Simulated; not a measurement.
# MoTe2/MoTe2/MoTe2 (multilayer of trigonal-prismatic sheets): band gap by G0W0 on PBEsol, part 2 of 3

Aim: the quasiparticle gap of MoTe2/MoTe2/MoTe2 (multilayer of trigonal-prismatic sheets), starting from PBEsol.

PBEsol, then G0W0 on it, plane waves, PAW. Known limits of the many-body steps: finite bands, screening cutoff and k mesh; no spin-orbit coupling in G0W0; screening cutoff under 40 eV in some runs.

So far. Step 2 (Relaxation): The program's warnings for this run: band table not solved further; xc potential rough in thin density.

## 3. Bands along the symmetry lines

Levels along a band path and on the mesh show where this functional puts the band edges.

This step: DFT, PBEsol, plane waves, PAW.

The cell differs from the one that the last finished run ended in (c 62.100 → 57.100 Å).

input.yaml

```yaml
crystal:
  lattice:
    - [3.4374752561, 0.0, 0.0]
    - [-1.7187376281, 2.9769408967, 0.0]
    - [0.0, 0.0, 57.1]
  atoms:
    - { symbol: Mo, position: [0.3333333333, 0.6666666667, 0.3832689215] }
    - { symbol: Te, position: [0.6666666667, 0.3333333333, 0.4151172609] }
    - { symbol: Te, position: [0.6666666667, 0.3333333333, 0.3514869181] }
    - { symbol: Mo, position: [0.6666666667, 0.3333333333, 0.5] }
    - { symbol: Te, position: [0.3333333333, 0.6666666667, 0.5317733712] }
    - { symbol: Te, position: [0.3333333333, 0.6666666667, 0.4682266288] }
    - { symbol: Mo, position: [0.3333333333, 0.6666666667, 0.6167310785] }
    - { symbol: Te, position: [0.6666666667, 0.3333333333, 0.6485130819] }
    - { symbol: Te, position: [0.6666666667, 0.3333333333, 0.5848827391] }
  periodic: [true, true, false]
kpoints:
  mp_grid: { grid: [6, 6, 1] }
  band_path:
    path:
      - [0, 0, 0]
      - [0.5, 0, 0]
      - [0.3333333333333, 0.3333333333333, 0]
      - [0, 0, 0]
    npoints: 10
hamiltonian:
  xc: pbesol
scf:
  occupations: { method: fermi_dirac, width: 0.02 }
  n_extra_bands: 7
output:
  eigenvalues: true
  forces: true
  stress: true
  write_density: true
  write_potential: true
  elf: true
  volumetric_format: npy
```

The run is started by

```sh
dft run input.yaml --threads 3 --pin off --max-ram 92160MiB --backend cuda --events-out ev --progress --plain --runs-dir out --devices 1 --max-vram 13GiB
```

Numbers of over 12 decimals in the logs are rounded to 6 here.

The program printed:

```text
[...]
GPUs: using 1 of 1 available (devices: 1).
[...]
GPU FFT provider: cuFFT
GPU libraries: cuBLAS 13.8.2, cuFFT 12.4.0, cuSOLVER 12.3.4
Crystal: 9 atoms, lattice volume = 584.313 Å³
Basis set: ecut = 420 eV, 11351 PW (Γ), exchange–correlation on 48×48×768 points (8 copies of the dense FFT grid, shifted against one another)
Bands: 76, of which v1, the nominal top of the filled ones, is band 69 counted from 1 (68 counted from 0)
Symmetry: 12 space group operations
[...]
k-points: 7 of 36 (time reversal used)
[...]
GPU buffer pool allocated for 221184 grid points (all kernels)
[...]
SCF iter   1: F=—  HF=-56103.866554 eV  |F-HF|=—  |Δ(HF+E_count)|=         —  Δρ=3.73e-3  dr2=1.71e-1  ethr=1.77e-3  ⟨swp⟩=11.7  Hψ=3114  notcnv=0
[...]
SCF iter  10: F=-56103.854910 eV  HF=-56103.854910 eV  |F-HF|=2.31e-8  |Δ(HF+E_count)|=   1.21e-7  Δρ=1.45e-6  dr2=3.05e-8  ethr=7.25e-11  ⟨swp⟩=25.6  Hψ=6125  notcnv=0
SCF 1 converged in 10 iterations: F = -56103.854910 eV  dr2 = 3.05e-8
[...]
NSCF: frozen V_eff on 31 k-points
[...]
SCF converged after 10 iterations
Free energy (F): -56103.854910 eV
[...]
Internal energy: -56103.854910 eV  (E = F + TS)
E sigma→0 (E₀):  -56103.854910 eV
Fermi energy:    -4.254376 eV
[...]
--- Forces (eV/Å), atoms counted from 1 ---
  atom   1  Mo     0.00000000    -0.00000000    -0.08983025
  atom   2  Te    -0.00000000     0.00000000    -0.04542590
  atom   3  Te     0.00000000     0.00000000    -0.11925093
  atom   4  Mo     0.00000000     0.00000000     0.00000000
  atom   5  Te     0.00000000    -0.00000000    -0.00873451
  atom   6  Te     0.00000000    -0.00000000     0.00873451
  atom   7  Mo     0.00000000    -0.00000000     0.08983025
  atom   8  Te     0.00000000     0.00000000     0.11925093
  atom   9  Te    -0.00000000     0.00000000     0.04542590
  max |Σ_I F_I| component: 3.24e-17 eV/Å
--- 2D stress c σ (N/m, compression-positive) ---
        7.268877       0.000000       0.000000
        0.000000       7.268877       0.000000
        0.000000       0.000000       0.000000
  P = ½ c Tr σ = 7.2689 N/m
--- Band table (eV; the first three rows and the last of 7) ---
  k-point 0: bands = [... 65 lower, -5.6292, -5.6292, -4.5810, -4.5786, -1.6277 (-1.6277°), -1.6277 (-1.6277°), -1.5624, -1.5624, ... 3 higher]
  k-point 1: bands = [... 65 lower, -5.6734, -5.6705, -5.1186, -4.9525, -2.7746, -2.6994, -2.5626, -2.4590, ... 3 higher]
  k-point 2: bands = [... 65 lower, -5.8669, -5.4908, -5.3667, -5.2872, -3.5182, -3.3235, -3.1230, -3.0439, ... 3 higher]
  k-point 6: bands = [... 65 lower, -6.6085, -5.0937, -4.9474, -4.7794, -3.6869, -3.5529, -3.5521, -3.5396, ... 3 higher]
  ° read free of the cell's end (the report's vacuum.weakly_bound_levels)
```

It took 8.1 s on 1 × NVIDIA H100 80GB HBM3 (shared by 6 runs) with 3 threads of AMD EPYC 7R13 (Zen 3), shared host; peak memory 1.2 GiB.

Reading the cycles: dr2 is the Hartree energy of the density residual (eV), the measure of convergence; HF is the Harris–Foulkes estimate of the energy, which meets the free energy F at convergence.

Numbers from this step:

| Quantity | Value |
| --- | --- |
| filled bands | 69 |
| gap | 0.5305 eV |
| valence top at | k = (0.033, 0.033, 0.000) |
| conduction bottom at | k = (0.200, 0.200, 0.000) |
| least direct gap | 1.092 eV |
| cell height | 57.10 Å |
| thickness between outer atoms | 16.96 Å |
| ionisation potential (top face) | 4.555 eV |
| electron affinity (top face) | 4.024 eV |

Over mesh and path the gap is 0.530 eV, from k = (0.033, 0.033, 0.000) to k = (0.200, 0.200, 0.000). The least direct gap found is 1.092 eV, at k = (0.333, 0.333, 0.000). The program's warnings for this run: xc potential rough in thin density.

The electronic bands at the labelled points (eV, zero at the top of the highest nominally filled band):

| point | band 66 | band 67 | band 68 | band 69 | band 70 | band 71 | band 72 | band 73 |
| --- | --- | --- | --- | --- | --- | --- | --- | --- |
| Γ | -1.07 | -1.07 | -0.03 | -0.02 | 2.93 | 2.93 | 2.99 | 2.99 |
| halfway | -1.19 | -1.16 | -1.14 | -1.06 | 1.12 | 1.30 | 1.55 | 1.79 |
| M | -1.19 | -0.67 | -0.44 | -0.26 | 1.29 | 1.33 | 1.36 | 1.40 |
| halfway | -1.89 | -0.71 | -0.54 | -0.39 | 1.18 | 1.28 | 1.34 | 1.52 |
| K | -2.05 | -0.54 | -0.39 | -0.22 | 0.87 | 1.00 | 1.00 | 1.02 |
| halfway | -1.15 | -0.96 | -0.83 | -0.76 | 0.65 | 0.93 | 1.29 | 1.56 |
| Γ | -1.07 | -1.07 | -0.03 | -0.02 | 2.93 | 2.93 | 2.99 | 2.99 |

Electrostatic potential energy in the ca plane at fractional y = 0.333, with atoms of Te and Mo within 0.2 Å of it. With pseudopotentials it is smooth inside the atoms' cores, unlike the true potential.

Ten even steps from '0' (-34 eV) to '9' (12 eV), each cell a mean:
```
77777777777777776522235666652223567666665311
77777777777777776248733666524873467766664000
77777777777777765289962566528996267777662000
77777777777777765279943666527995367776663000
77777777777777776324324666532432567766665100
77777777777777776643355555554335667665555544
77777777777777777666666544566666676653345666
77777777777777777766665434566666776653245666
77777777777777777665566545565556677654456655
```
Columns run along c (16.0 Å, from fractional 0.23 to 0.51 of the cell; values clipped at the 3rd and 97th percentile), rows up along a (3.4 Å). Atoms in or near the plane, at fractional coordinates: Te at (0.42, 0.67), Te at (0.35, 0.67), Mo at (0.50, 0.67).

Valence density in the ca plane at fractional y = 0.333, with atoms of Te and Mo within 0.2 Å of it. It is the smooth field of the valence electrons, not physical close to the nuclei.

Ten steps, logarithmic in the rise over the least value, from '0' (0 e/Å³) to '9' (15 e/Å³), each cell a mean:
```
00000000000000001234432222233443211112222344
00000000000000012368753212236875311011123577
00000000000000012489973211248997321001124688
00000000000000012479963211247996321001123678
00000000000000001346643212234664211111222466
00000000000000001123322222223332111112222233
00000000000000000111222233222211101123322211
00000000000000000011112233211111001123322211
00000000000000000122222222222221101122222222
```
Columns run along c (16.0 Å, from fractional 0.23 to 0.51 of the cell), rows up along a (3.4 Å). Atoms in or near the plane, at fractional coordinates: Te at (0.42, 0.67), Te at (0.35, 0.67), Mo at (0.50, 0.67).

## 4. The quasiparticle correction

G0W0 replaces the xc potential by a self-energy built once from the orbitals of the start. Levels are corrected in the window of bands that the input names, at points of the mesh.

This step: G0W0 on PBEsol, plane waves, PAW.

input.yaml, the sections that differ from step 3:

```yaml
kpoints:
  mp_grid: { grid: [9, 9, 1] }
scf:
  occupations: { method: fixed }
  convergence: { dr2_threshold: 1.0e-10 }
gw:
  n_empty_bands: 777
  ecut_chi: 70.0
  qp_bands: [v3, c3]
  qp_kpoints: band_edges
  screening: { model: contour_deformation }
# crystal, hamiltonian: as in step 3
# output: removed
```

The program printed:

```text
GPUs: using 1 of 1 available (devices: 1).
[...]
GPU FFT provider: cuFFT
GPU libraries: cuBLAS 13.8.2, cuFFT 12.4.0, cuSOLVER 12.3.4
Crystal: 9 atoms, lattice volume = 584.313 Å³
Basis set: ecut = 420 eV, 11351 PW (Γ)
Bands: 83, of which v1, the nominal top of the filled ones, is band 69 counted from 1 (68 counted from 0)
Symmetry: 12 space group operations
[...]
k-points: 12 of 81 (time reversal used)
[...]
GPU buffer pool allocated for 221184 grid points (all kernels)
[...]
SCF iter   1: F=—  HF=-56103.864624 eV  |F-HF|=—  |Δ(HF+E_count)|=         —  Δρ=3.74e-3  dr2=1.72e-1  ethr=1.77e-3  ⟨swp⟩=7.6  Hψ=4573  notcnv=0  defer=136
[...]
SCF iter  15: F=-56103.854202 eV  HF=-56103.854202 eV  |F-HF|=1.27e-9  |Δ(HF+E_count)|=  9.24e-10  Δρ=3.40e-8  dr2=2.80e-11  ethr=1.00e-12  ⟨swp⟩=23.0  Hψ=6661  notcnv=0
SCF 1 converged in 15 iterations: F = -56103.854202 eV  dr2 = 2.80e-11
[...]
the band table was solved once the SCF had ended and its energy, with any forces and stress, was formed, with the checks that follow a solve (5356 applications of the Hamiltonian). They found nothing against the state; the energy, forces and stress were not computed again (output.eigenvalues in the input reference)
[...]
WARN: eigensolver did not converge (k=9): 2 band(s) unlocked after 6 eigensolves, warm-restarted (20 sweeps on the last) at ethr=1.34e-11 eV (storage-precision floor; scheduled 1.00e-12 eV) (lowest unlocked band 849, counted from 0; max residual 1.23e-3 eV among the unlocked bands, 1.23e-3 eV over every band; other slots of this pass that fall short are told together in one closing line; warning suppressed until the next SCF loop or pass starts)
G₀W₀ screening: q 1/12
[... further progress lines ...]
[...]
SCF converged after 15 iterations
Free energy (F): -56103.854202 eV
[...]
Internal energy: -56103.854202 eV  (E = F + TS)
E sigma→0 (E₀):  -56103.854202 eV
Fermi energy:    -4.579284 eV
[...]
--- Band table (eV; the first three rows and the last of 12) ---
  k-point 0: bands = [... 65 lower, -5.6300, -5.6300, -4.5816, -4.5793, -1.6292 (-1.6292°), -1.6292 (-1.6292°), -1.5632 (-1.5632°), -1.5632 (-1.5632°), ... 10 higher]
  k-point 1: bands = [... 65 lower, -5.6035, -5.6013, -4.7776, -4.6218, -2.2117, -2.1970, -2.1207, -2.1184, ... 10 higher]
  k-point 2: bands = [... 65 lower, -5.8202, -5.7947, -5.5344, -5.4119, -3.2781, -3.1321, -2.9165, -2.6207, ... 10 higher]
  k-point 11: bands = [... 65 lower, -6.6090, -5.0973, -4.9498, -4.7826, -3.6881, -3.5549, -3.5523, -3.5398, ... 10 higher]
  ° read free of the cell's end (the report's vacuum.weakly_bound_levels)
--- G₀W₀: contour deformation, 7 samples at zero and on the imaginary axis and 2 off it, 81 q-points, 777 empty bands' worth ---
  eigenvalues of the whole cell's RPA ε∞ on this k-mesh (on a slab, of 1 + 4πα/V) = 1.3253, 7.9074, 7.9074; static W/v taken at q = 0 is 0.247052
  band pass: the eigensolver left bands unlocked in 1 slot; of largest residual, k=9: 1 band unlocked, the lowest band 850 (counted from 1), max residual 1.87e-4 eV over all its bands; `*` marks the rows of those k-points, and any row can be off: every row's sums read bands of every k-point
  gw.qp_kpoints: band_edges: 11 of 12 stored k-points solved, in 1 pass; an edge of the gap read off the rows below is read off those points alone
    valence top: of the k-points left out ik 2 came nearest to being solved in a further pass, in band 69 (counted from 1, as in the quasiparticle table): it holds the edge there only if its correction is more favourable than any solved in that band by at least 0.773 eV; those differ by 0.280 eV
    conduction bottom: of the k-points left out ik 2 came nearest to being solved in a further pass, in band 70 (counted from 1, as in the quasiparticle table): it holds the edge there only if its correction is more favourable than any solved in that band by at least 0.600 eV; those differ by 0.217 eV
    ik  band        ε_KS         Σx   Σc(E_QP)       V_xc       Z   E_QP_lin       E_QP  E_QP is
     0    67     -5.6300   -19.9598     0.9990   -19.2585  0.7233    -5.3342    -5.3323  root
     0    68     -4.5816   -17.4112     0.6570   -16.8230  0.7490    -4.5129    -4.5128  root
     0    69     -4.5793   -18.4991     0.3908   -18.3335  0.7343    -4.3549    -4.3541  root
     0    70     -1.6292   -12.7180    -3.8662   -17.0530  0.7274    -1.1538    -1.1605  root
     0    71     -1.6292   -12.7180    -3.8662   -17.0530  0.7274    -1.1538    -1.1605  root
     0    72     -1.5632   -12.7126    -3.9115   -17.0827  0.7215    -1.0978    -1.1046  root
     1    67     -5.6013   -17.9693     1.1026   -16.9510  0.7268    -5.5171    -5.5169  root
     1    68     -4.7776   -18.2930     0.5544   -17.9243  0.7366    -4.5926    -4.5920  root
     1    69     -4.6218   -17.1605     0.7425   -16.4455  0.7546    -4.5943    -4.5943  root
     1    70     -2.2117   -12.9950    -3.8663   -17.3564  0.7242    -1.7088    -1.7166  root
     1    71     -2.1970   -13.0587    -3.8369   -17.4293  0.7340    -1.6541    -1.6632  root
     1    72     -2.1207   -12.6868    -3.8922   -17.0677  0.7152    -1.6232    -1.6321  root
     3    67     -5.4931   -17.8859     1.1624   -16.8009  0.7311    -5.4158    -5.4155  root
     3    68     -5.3679   -18.1292     1.0692   -17.1623  0.7273    -5.2659    -5.2656  root
     3    69     -5.2894   -18.3028     0.9815   -17.4584  0.7296    -5.1527    -5.1522  root
     3    70     -3.5199   -14.1387    -3.7696   -18.4879  0.7215    -2.9297    -2.9403  root
     3    71     -3.3244   -13.9385    -3.8735   -18.3903  0.7168    -2.7340    -2.7461  root
     3    72     -3.1261   -14.5491    -3.6931   -18.8046  0.7177    -2.5530    -2.5638  root
     4    67     -5.2519   -16.6661     1.0742   -15.5516  0.7489    -5.2923    -5.2922  root
     4    68     -5.0396   -16.9197     0.9673   -15.9391  0.7462    -5.0529    -5.0529  root
     4    69     -4.8778   -17.1603     0.8594   -16.3295  0.7496    -4.8491    -4.8491  root
     4    70     -3.2653   -16.0733    -3.9577   -20.7166  0.7033    -2.5627    -2.5796  root
     4    71     -3.2233   -14.5935    -4.1256   -19.3407  0.7090    -2.5866    -2.6017  root
     4    72     -3.2107   -15.9182    -3.9597   -20.5575  0.7006    -2.5133    -2.5311  root
     5    67     -5.5732   -17.6031     1.1628   -16.4710  0.7290    -5.5426    -5.5425  root
     5    68     -5.2208   -18.1128     0.8543   -17.4003  0.7322    -5.0795    -5.0789  root
     5    69     -5.0191   -17.0625     0.9198   -16.1471  0.7518    -5.0148    -5.0147  root
     5    70     -3.1097   -13.0879    -3.5352   -17.1035  0.7337    -2.6216    -2.6293  root
     5    71     -2.9597   -13.1469    -3.6334   -17.2926  0.7297    -2.4382    -2.4474  root
     5    72     -2.8076   -13.2075    -3.7367   -17.4927  0.7282    -2.2485    -2.2592  root
     6    67     -5.5216   -18.7468     1.0866   -17.8586  0.7139    -5.3244    -5.3233  root
     6    68     -5.4053   -18.7975     1.0306   -17.9579  0.7154    -5.2151    -5.2143  root
     6    69     -5.3395   -18.8515     0.9742   -18.0835  0.7197    -5.1342    -5.1332  root
     6    70     -3.8317   -13.5447    -3.2978   -17.3500  0.7349    -3.3180    -3.3242  root
     6    71     -3.5558   -13.5081    -3.4564   -17.4945  0.7303    -3.0178    -3.0258  root
     6    72     -3.2204   -13.5130    -3.6946   -17.7450  0.7255    -2.6736    -2.6831  root
     7    67     -5.3310   -17.5596     0.8876   -16.7941  0.7266    -5.2093    -5.2089  root
     7    68     -5.2019   -17.7210     0.8602   -16.9794  0.7253    -5.0838    -5.0834  root
     7    69     -5.0971   -17.8325     0.8160   -17.1479  0.7312    -4.9662    -4.9658  root
     7    70     -3.6883   -14.3597    -3.5677   -18.5067  0.7237    -3.0997    -3.1090  root
[...]
9    67     -5.3998   -18.2032     0.8620   -17.5474  0.7147    -5.1946    -5.1935  root *
     9    68     -5.2769   -18.3104     0.8191   -17.6899  0.7142    -5.0793    -5.0783  root *
     9    69     -5.1712   -18.3959     0.7717   -17.8324  0.7199    -4.9640    -4.9630  root *
     9    70     -3.9378   -13.9023    -3.2898   -17.7203  0.7321    -3.4032    -3.4097  root *
     9    71     -3.6248   -13.8090    -3.4423   -17.7945  0.7300    -3.0737    -3.0817  root *
     9    72     -3.1699   -13.6838    -3.7209   -17.9556  0.7227    -2.6083    -2.6191  root *
    10    67     -5.2644   -17.4839     0.6511   -17.0159  0.7188    -5.0821    -5.0813  root
    10    68     -5.1098   -17.7779     0.5624   -17.4155  0.7163    -4.9107    -4.9098  root
    10    69     -4.9691   -18.0705     0.4618   -17.8454  0.7199    -4.7334    -4.7324  root
    10    70     -3.5369   -14.8688    -3.7169   -19.1899  0.7171    -2.9212    -2.9328  root
    10    71     -3.4354   -13.5416    -3.5985   -17.6845  0.7329    -2.8824    -2.8911  root
    10    72     -3.3005   -14.4791    -3.8452   -18.9271  0.7153    -2.6853    -2.6977  root
    11    67     -5.0973   -17.5778     0.4732   -17.3217  0.7184    -4.8811    -4.8802  root
    11    68     -4.9498   -17.8139     0.3603   -17.6873  0.7157    -4.7170    -4.7160  root
    11    69     -4.7826   -18.2280     0.2430   -18.2694  0.7177    -4.4995    -4.4982  root
    11    70     -3.6881   -12.8764    -3.4007   -16.7842  0.7434    -3.1750    -3.1810  root
    11    71     -3.5549   -15.4348    -3.8059   -19.8781  0.7148    -2.9049    -2.9177  root
    11    72     -3.5523   -15.3841    -3.8284   -19.8574  0.7085    -2.8936    -2.9074  root
```

It took 4.6 min on 1 × NVIDIA H100 80GB HBM3 (shared by 6 runs) with 3 threads; peak memory 4.9 GiB; 8.1 min of CPU time.

Numbers from this step:

* bands summed: 846
* plane waves in the screening matrix: 803
* q-points in the mesh: 81
* G0W0 gap over the corrected points: 0.9444 eV
* k of the valence top: 0, 0, 0
* k of the conduction bottom: 0.2222, 0.2222, 0
* starting gap on the mesh: 0.6415 eV
* Z at the valence top: 0.7343
* Z at the conduction bottom: 0.7321
* least direct G0W0 gap over the corrected points: 1.317 eV

Over 11 of 12 irreducible mesh points the G0W0 gap is 0.944 eV, from k = Γ to k = (0.222, 0.222, 0.000). The PBEsol gap of this run on the mesh is 0.641 eV. The two states that bound the G0W0 gap lie that far apart at the start, so the correction of the gap is 0.944 − 0.641 = +0.303 eV. The start of this run differs from the step before in mesh (6×6×1 and 9×9×1). The program's warnings for this run: eigensolver not converged.

Labels follow the order of the start: v1 is the top filled band, c1 the lowest empty one; levels that stay degenerate share a row, the window can cut a multiplet, doubted levels are not marked in this list, bands outside the window were not corrected, and the list may be a part of the corrected levels. Levels before and after the correction, in eV, zero at the valence-band top of each column:

|  | conduction bottom | valence top |
| --- | --- | --- |
| Kohn-Sham | 0.64 | 0.00 |
| G0W0 | 0.94 | 0.00 |

|  | level | occupation | energy (eV) |
| --- | --- | --- | --- |
| Kohn-Sham | Γ v3 | 2 | -1.051 |
| Kohn-Sham | Γ v2 | 2 | -0.002 |
| Kohn-Sham | Γ v1 | 2 | 0.000 |
| Kohn-Sham | Γ c1-c2 | 0 | 2.950 |
| Kohn-Sham | Γ c3 | 0 | 3.016 |
| Kohn-Sham | (0.222 0.222 0) v3 | 2 | -0.821 |
| Kohn-Sham | (0.222 0.222 0) v2 | 2 | -0.698 |
| Kohn-Sham | (0.222 0.222 0) v1 | 2 | -0.592 |
| Kohn-Sham | (0.222 0.222 0) c1 | 0 | 0.641 |
| Kohn-Sham | (0.222 0.222 0) c2 | 0 | 0.954 |
| Kohn-Sham | (0.222 0.222 0) c3 | 0 | 1.409 |
| G0W0 | Γ v3 | 2 | -0.978 |
| G0W0 | Γ v2 | 2 | -0.159 |
| G0W0 | Γ v1 | 2 | 0.000 |
| G0W0 | Γ c1-c2 | 0 | 3.194 |
| G0W0 | Γ c3 | 0 | 3.249 |
| G0W0 | (0.222 0.222 0) v3 | 2 | -0.839 |
| G0W0 | (0.222 0.222 0) v2 | 2 | -0.724 |
| G0W0 | (0.222 0.222 0) v1 | 2 | -0.609 |
| G0W0 | (0.222 0.222 0) c1 | 0 | 0.944 |
| G0W0 | (0.222 0.222 0) c2 | 0 | 1.272 |
| G0W0 | (0.222 0.222 0) c3 | 0 | 1.735 |

The parts of the quasiparticle energy for the two states that bound the G0W0 gap, in eV on the run's own scale (QP = start + Σx + Σc − Vxc, with Σc at the quasiparticle energy):

| edge | k | band | start | Σx | Σc | Vxc | Z | QP |
| --- | --- | --- | --- | --- | --- | --- | --- | --- |
| valence top | Γ | 69 | −4.579 | −18.499 | 0.391 | −18.334 | 0.734 | −4.354 |
| conduction bottom | (0.222, 0.222, 0.000) | 70 | −3.938 | −13.902 | −3.290 | −17.720 | 0.732 | −3.410 |

(Part 2 of 3 ends here.)

[Paths, hosts, dates, memory and timing lines, banners, echoed tables and standing remarks are left out of the program output.]

[Logs are printed without paths, hosts, clocks, repeated set-up lines and the standing remarks that a program may print on its own settings, such as how far it seeks lower states.]

[Runs of the session that timed out or met a known fault of the program may be left out.]

[Cells called generated may have been cut or substituted from an entry of the Crystallography Open Database or the Materials Project.]

[Hosts, paths, dates, database ids (printed as entryN), source tags and the programs' standing remarks are cut or masked in the printed files.]
